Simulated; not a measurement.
Records of electronic-structure calculations.

**Simulated STM of H-BN-H chair, 3 layers, AB**

The cell holds 12 atoms: 6 H, 3 N and 3 B. Cell: a = 2.576 Å, b = 2.576 Å, c = 28.924 Å, α = 90.0°, β = 90.0°, γ = 120.0°. Vacuum lies along c.

```xyz
12
Lattice="2.5756 0.0000 0.0000 -1.2878 2.2306 0.0000 0.0000 0.0000 28.9245" Properties=species:S:1:pos:R:3
H     1.2878    0.7435    8.5000
N     1.2878    0.7435    9.5345
B     0.0000    1.4870   10.0429
H     0.0000    1.4870   11.2489
H     0.0000    0.0000   12.9951
N     0.0000    0.0000   14.0259
B     1.2878    0.7435   14.5341
H     1.2878    0.7435   15.7392
H     1.2878    0.7435   17.6640
N     1.2878    0.7435   18.6958
B     0.0000    1.4870   19.2281
H     0.0000    1.4870   20.4245
```

```
method                                                              : plane-wave DFT, PBE-D3(BJ), built-in PAW; Tersoff-Hamann images (and 1 further level or step)
program                                                             : unnamed code
settings of one run                                                 : cutoff 600 eV, 30×30×1 k-mesh, Fermi-Dirac occupations, smearing width 0.05 eV, surface H-BN-H chair, 3 layers, AB, biases (-0.8, -2, -3, 0.8, 2, 3) V, heights (3, 5) Å
cost                                                                : 4 runs, 17 min in all on 2 threads of Arm Neoverse N1, shared host (the runs of this entry)
notes                                                               : The program’s warnings: published levels not confirmed and xc potential rough in thin density.
work function                                                       : 8.37 eV
filled states, sample bias -0.8 V, setpoint the mean density at 3 Å : corrugation 0.15 Å, highest over H
filled states, sample bias -0.8 V, setpoint the mean density at 5 Å : corrugation 0.036 Å, highest over H
filled states, sample bias -2 V, setpoint the mean density at 3 Å   : corrugation 0.085 Å, highest over H
filled states, sample bias -2 V, setpoint the mean density at 5 Å   : corrugation 0.013 Å, highest over H
filled states, sample bias -3 V, setpoint the mean density at 3 Å   : corrugation 0.085 Å, highest over H
filled states, sample bias -3 V, setpoint the mean density at 5 Å   : corrugation 0.013 Å, highest over H
empty states, sample bias +0.8 V, setpoint the mean density at 3 Å  : corrugation 0.021 Å, highest over H
```

The bright spots lie over H in the filled states and over H in the empty states, with corrugations from 0.013 to 0.15 Å. The windows at +2 and +3 V reach states that don't decay into the vacuum as tunnelling states do, and are left out.

[Logs are printed without paths, hosts, clocks, repeated set-up lines and the standing remarks that a program may print on its own settings, such as how far it seeks lower states.]

[Hosts, paths, dates, database ids (printed as entryN), source tags and the programs' standing remarks are cut or masked in the printed files.]
